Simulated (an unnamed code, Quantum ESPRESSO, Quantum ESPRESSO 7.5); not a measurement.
## Complex bands of CsBr, caesium chloride type, lattice constant set to 4.205 Å

How good a tunnel barrier is CsBr, caesium chloride type, lattice constant set to 4.205 Å?

Method: plane-wave DFT, PBE, GBRV ultrasoft pseudopotentials (cross-check by the unnamed code with PAW datasets), in Quantum ESPRESSO 7.5.

The structure was built from a prototype and need not be the compound's stable phase.

### 1. The structure

The structure is cubic, space group Pm-3m (No. 221). Conventional cell: a = 4.205 Å, b = 4.205 Å, c = 4.205 Å, α = 90.00°, β = 90.00°, γ = 90.00°. Nearest to Cs lie 8 Br at 3.64 Å. Nearest to Br lie 8 Cs at 3.64 Å. Farther neighbours and most contacts between anions are not listed.

### 2. SCF with pw.x

pwcond needs a cell whose third axis lies along the current and stands perpendicular to the other two.

Input file scf.in:

```
&control
  prefix = 'scf'
  outdir = './out'
  pseudo_dir = './pseudo'
  calculation = 'scf'
  tprnfor = .true.
/
&system
  ibrav = 0
  nat = 2
  ntyp = 2
  ecutwfc = 40
  ecutrho = 200
  occupations = 'fixed'
  nbnd = 12
/
&electrons
  conv_thr = 1e-09
  mixing_beta = 0.6
  electron_maxstep = 120
/
ATOMIC_SPECIES
  Cs  132.9055  cs_pbe_v1.uspp.F.UPF
  Br  79.9040  br_pbe_v1.4.uspp.F.UPF
CELL_PARAMETERS angstrom
  4.20500000000000 0.00000000000000 0.00000000000000
  0.00000000000000 4.20500000000000 0.00000000000000
  0.00000000000000 0.00000000000000 4.20500000000000
ATOMIC_POSITIONS crystal
  Cs  0.000000000000 0.000000000000 0.000000000000
  Br  0.500000000000 0.500000000000 0.500000000000
K_POINTS automatic
  6 6 6 0 0 0
```

Command:

```sh
OMP_NUM_THREADS=1 mpirun -n 2 pw.x -nk 2 -in scf.in > scf.out
```

Log:

```text
Program PWSCF v.7.5 starts
[citation notice left out]

     Parallel version (MPI & OpenMP), running on       2 processor cores
     Number of MPI processes:                 2
     Threads/MPI process:                     1

     MPI processes distributed on     1 nodes
[...]
Current dimensions of program PWSCF are:
     Max number of different atomic species (ntypx) = 10
     Max number of k-points (npk) =  40000
     Max angular momentum in pseudopotentials (lmaxx) =  4
     Message from routine setup:
     using ibrav=0 with symmetry is DISCOURAGED, use correct ibrav instead

     K-points division:     npool     =       2
     Subspace diagonalization in iterative solution of the eigenvalue problem:
     a serial algorithm will be used

     G-vector sticks info
     --------------------
     sticks:   dense  smooth     PW     G-vecs:    dense   smooth      PW
     Sum         997     793    241                23847    17071    2945

     Using Slab Decomposition

     bravais-lattice index     =            0
     lattice parameter (alat)  =       7.9463  a.u.
     unit-cell volume          =     501.7583 (a.u.)^3
     number of atoms/cell      =            2
     number of atomic types    =            2
     number of electrons       =        16.00
     number of Kohn-Sham states=           12
     kinetic-energy cutoff     =      40.0000  Ry
     charge density cutoff     =     200.0000  Ry
     scf convergence threshold =      1.0E-09
     mixing beta               =       0.6000
     number of iterations used =            8  plain     mixing
     Exchange-correlation=  SLA  PW   PBX  PBC
                           (   1   4   3   4   0   0   0)

     celldm(1)=   7.946298  celldm(2)=   0.000000  celldm(3)=   0.000000
     celldm(4)=   0.000000  celldm(5)=   0.000000  celldm(6)=   0.000000

     crystal axes: (cart. coord. in units of alat)
               a(1) = (   1.000000   0.000000   0.000000 )
               a(2) = (   0.000000   1.000000   0.000000 )
               a(3) = (   0.000000   0.000000   1.000000 )

     reciprocal axes: (cart. coord. in units 2 pi/alat)
               b(1) = (  1.000000  0.000000  0.000000 )
               b(2) = (  0.000000  1.000000  0.000000 )
               b(3) = (  0.000000  0.000000  1.000000 )

     PseudoPot. # 1 for Cs read from file:
     ./pseudo/cs_pbe_v1.uspp.F.UPF
     Pseudo is Ultrasoft + core correction, Zval =  9.0
     Generated by new atomic code, or converted to UPF format
     Using radial grid of  905 points,  6 beta functions with:
                l(1) =   0
                l(2) =   0
                l(3) =   1
                l(4) =   1
                l(5) =   2
                l(6) =   2
     Q(r) pseudized with  6 coefficients,  rinner =    1.500   1.500   1.500
                                                       1.500   1.500

     PseudoPot. # 2 for Br read from file:
     ./pseudo/br_pbe_v1.4.uspp.F.UPF
     Pseudo is Ultrasoft + core correction, Zval =  7.0
     Generated by new atomic code, or converted to UPF format
     Using radial grid of  879 points,  6 beta functions with:
                l(1) =   0
                l(2) =   0
                l(3) =   1
                l(4) =   1
                l(5) =   2
                l(6) =   2
     Q(r) pseudized with  8 coefficients,  rinner =    1.100   1.100   1.100
                                                       1.100   1.100

     atomic species   valence    mass     pseudopotential
     Cs                9.00   132.90550     Cs( 1.00)
     Br                7.00    79.90400     Br( 1.00)

     48 Sym. Ops., with inversion, found

   Cartesian axes

     site n.     atom                  positions (alat units)
         1        Cs     tau(   1) = (   0.0000000   0.0000000   0.0000000  )
         2        Br     tau(   2) = (   0.5000000   0.5000000   0.5000000  )

     number of k points=    20
                       cart. coord. in units 2pi/alat
        k(    1) = (   0.0000000   0.0000000   0.0000000), wk =   0.0092593
        k(    2) = (   0.0000000   0.0000000   0.1666667), wk =   0.0555556
        k(    3) = (   0.0000000   0.0000000   0.3333333), wk =   0.0555556
        k(    4) = (   0.0000000   0.0000000  -0.5000000), wk =   0.0277778
        k(    5) = (   0.0000000   0.1666667   0.1666667), wk =   0.1111111
        k(    6) = (   0.0000000   0.1666667   0.3333333), wk =   0.2222222
        k(    7) = (   0.0000000   0.1666667  -0.5000000), wk =   0.1111111
        k(    8) = (   0.0000000   0.3333333   0.3333333), wk =   0.1111111
        k(    9) = (   0.0000000   0.3333333  -0.5000000), wk =   0.1111111
        k(   10) = (   0.0000000  -0.5000000  -0.5000000), wk =   0.0277778
[...]
k(   20) = (  -0.5000000  -0.5000000  -0.5000000), wk =   0.0092593

     Dense  grid:    23847 G-vectors     FFT dimensions: (  36,  36,  36)

     Smooth grid:    17071 G-vectors     FFT dimensions: (  32,  32,  32)

     Estimated max dynamical RAM per process >      55.77 MB

     Estimated total dynamical RAM >     105.72 MB

     Initial potential from superposition of free atoms

     starting charge      15.9606, renormalised to      16.0000
     Starting wfcs are   17 randomized atomic wfcs

     total cpu time spent up to now is        1.2 secs

     per-process dynamical memory:    50.8 Mb

     Self-consistent Calculation

     iteration #  1     ecut=    40.00 Ry     beta= 0.60
     Davidson diagonalization with overlap
     ethr =  1.00E-02,  avg # of iterations =  3.6

     Threshold (ethr) on eigenvalues was too large:
     Diagonalizing with lowered threshold

     Davidson diagonalization with overlap
     ethr =  3.18E-04,  avg # of iterations =  3.0

     total cpu time spent up to now is        2.4 secs

     total energy              =    -110.15337881 Ry
     estimated scf accuracy    <       0.04887429 Ry

     iteration #  2     ecut=    40.00 Ry     beta= 0.60
[...]
total energy              =    -110.16736137 Ry
     estimated scf accuracy    <       0.00528458 Ry

     iteration #  3     ecut=    40.00 Ry     beta= 0.60
[...]
total energy              =    -110.16828953 Ry
     estimated scf accuracy    <       0.00035182 Ry

     iteration #  4     ecut=    40.00 Ry     beta= 0.60
[...]
total energy              =    -110.16832934 Ry
     estimated scf accuracy    <       0.00001060 Ry

     iteration #  5     ecut=    40.00 Ry     beta= 0.60
[...]
total energy              =    -110.16833401 Ry
     estimated scf accuracy    <       0.00000030 Ry

     iteration #  6     ecut=    40.00 Ry     beta= 0.60
[...]
total energy              =    -110.16833448 Ry
     estimated scf accuracy    <          1.9E-09 Ry

     iteration #  7     ecut=    40.00 Ry     beta= 0.60
[...]
End of self-consistent calculation

          k = 0.0000 0.0000 0.0000 (  2103 PWs)   bands (ev):

   -16.0799  -8.8321  -2.6471  -2.6471  -2.6471   3.6229   3.6229   3.6229
     8.3753   8.4731   8.4731  12.9380

          k = 0.0000 0.0000 0.1667 (  2128 PWs)   bands (ev):

   -16.0627  -8.8398  -2.7647  -2.6147  -2.6147   3.1699   3.5601   3.5601
     8.6588   9.0697   9.1329  12.7705

          k = 0.0000 0.0000 0.3333 (  2140 PWs)   bands (ev):

   -16.0279  -8.8578  -2.9732  -2.5479  -2.5479   2.4625   3.4299   3.4299
     9.1594  10.4400  10.6852  12.6743

          k = 0.0000 0.0000-0.5000 (  2104 PWs)   bands (ev):

   -16.0103  -8.8682  -3.0655  -2.5135  -2.5135   2.1653   3.3625   3.3625
     9.5638  11.2150  11.7306  11.7450

          k = 0.0000 0.1667 0.1667 (  2135 PWs)   bands (ev):

   -16.0463  -8.8369  -2.8355  -2.6797  -2.5853   3.0015   3.4203   3.5270
     9.0413   9.4762   9.5320  12.2040

          k = 0.0000 0.1667 0.3333 (  2134 PWs)   bands (ev):

   -16.0129  -8.8332  -3.0362  -2.7282  -2.5250   2.5859   3.3048   3.4550
     9.4701  10.1842  10.8606  11.9232

[...]
highest occupied, lowest unoccupied level (ev):     3.6229    8.3753

!    total energy              =    -110.16833448 Ry
     estimated scf accuracy    <          1.9E-10 Ry

     The total energy is the sum of the following terms:
     one-electron contribution =      -2.89166605 Ry
     hartree contribution      =       8.37208688 Ry
     xc contribution           =     -56.51523379 Ry
     ewald contribution        =     -59.13352152 Ry

     convergence has been achieved in   7 iterations

     Forces acting on atoms (cartesian axes, Ry/au):

     atom    1 type  1   force =     0.00000000    0.00000000    0.00000000
     atom    2 type  2   force =     0.00000000    0.00000000    0.00000000

     Total force =     0.000000     Total SCF correction =     0.000000

[...]
=------------------------------------------------------------------------------=
   JOB DONE.
=------------------------------------------------------------------------------=
```

Elapsed: 8 s, on 2 MPI ranks of Arm Neoverse N1, shared host; peak memory 0.19 GiB.

This step gave:

* free energy: -1498.9166 eV
* valence top, on the run's zero: 3.623 eV
* conduction bottom, on the run's zero: 8.375 eV
* gap by band count: 4.752 eV

The run needed 7 iterations to bring the estimated error under 1e-09 Ry.

(Part 1 of 4 ends here.)

[Logs are printed without paths, hosts, clocks, repeated set-up lines and the standing remarks that a program may print on its own settings, such as how far it seeks lower states.]

[Hosts, paths, dates, database ids (printed as entryN), source tags and the programs' standing remarks are cut or masked in the printed files.]

[Maps of the electrostatic potential energy from the unnamed code leave out the sawtooth potential of an applied field or a dipole correction, so their vacuum need not be flat; planar profiles and work functions include it.]
